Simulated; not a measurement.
Records of electronic-structure calculations.

**Mg7Ir, from a guessed structure to a relaxed one**

Symmetry: P-6m2, No. 187, hexagonal system. The conventional cell has a = 6.088 Å, b = 6.088 Å, c = 4.818 Å, α = 90.00°, β = 90.00°, γ = 120.00°. Nearest to Ir lie 12 Mg at 2.91 to 3.04 Å. Nearest to Mg lie 12 Mg at 2.98 to 3.05 Å. Nearest to Mg lie 8 Mg at 2.84 to 3.05 Å and 2 Ir at 2.91 Å. Nearest to Mg lie 10 Mg at 2.98 to 3.05 Å and 2 Ir at 3.04 Å. Farther neighbours are not listed.

```
Ir Mg
1.0
     6.08753    0.00000    0.00000
    -3.04377    5.27196    0.00000
     0.00000    0.00000    4.81847
Ir Mg
1 7
Direct
  0.00000 0.00000 0.00000
  0.33333 0.66667 0.50000
  0.84470 0.68940 0.50000
  0.84470 0.15530 0.50000
  0.31060 0.15530 0.50000
  0.99974 0.49987 0.00000
  0.50013 0.49987 0.00000
  0.50013 0.00026 0.00000
```

```yaml
method: DFT, r2SCAN, plane-wave PAW, files of the set soft_1, scalar-relativistic, no spin, cell and ions relaxed at zero pressure; PAW set soft_1 (and 1 further level or step)
program: unnamed code
settings_of_one_run: cutoff 500 eV, 5×5×6 k-mesh, Fermi-Dirac occupations, smearing width 0.05 eV, PAW set soft 1
cost: 2 runs, 49 s in all on 4 threads of Intel Xeon Platinum 8488C (Sapphire Rapids), shared host (the runs of this entry)
notes: Bands cross the Fermi level, so it is a metal or semimetal at this level. The electron count is odd, which forces that without spin polarisation or a larger cell. Spin-orbit coupling is left out, which can matter for elements this heavy. The runs have no spin, and magnetism wasn’t tested.
space_group_relaxed: P-6m2
conventional_cell: a = 6.088, b = 6.088, c = 4.818 Å; α = 90.0°, β = 90.0°, γ = 120.0°
volume_per_atom: 19.33 Å³ (guess 20.70)
```

Mg7Ir relaxes to P-6m2 with a = 6.088, b = 6.088 and c = 4.818 Å. The guessed volume was 7 % too large.

[Logs are printed without paths, hosts, clocks, repeated set-up lines and the standing remarks that a program may print on its own settings, such as how far it seeks lower states.]

[Hosts, paths, dates, database ids (printed as entryN), source tags and the programs' standing remarks are cut or masked in the printed files.]
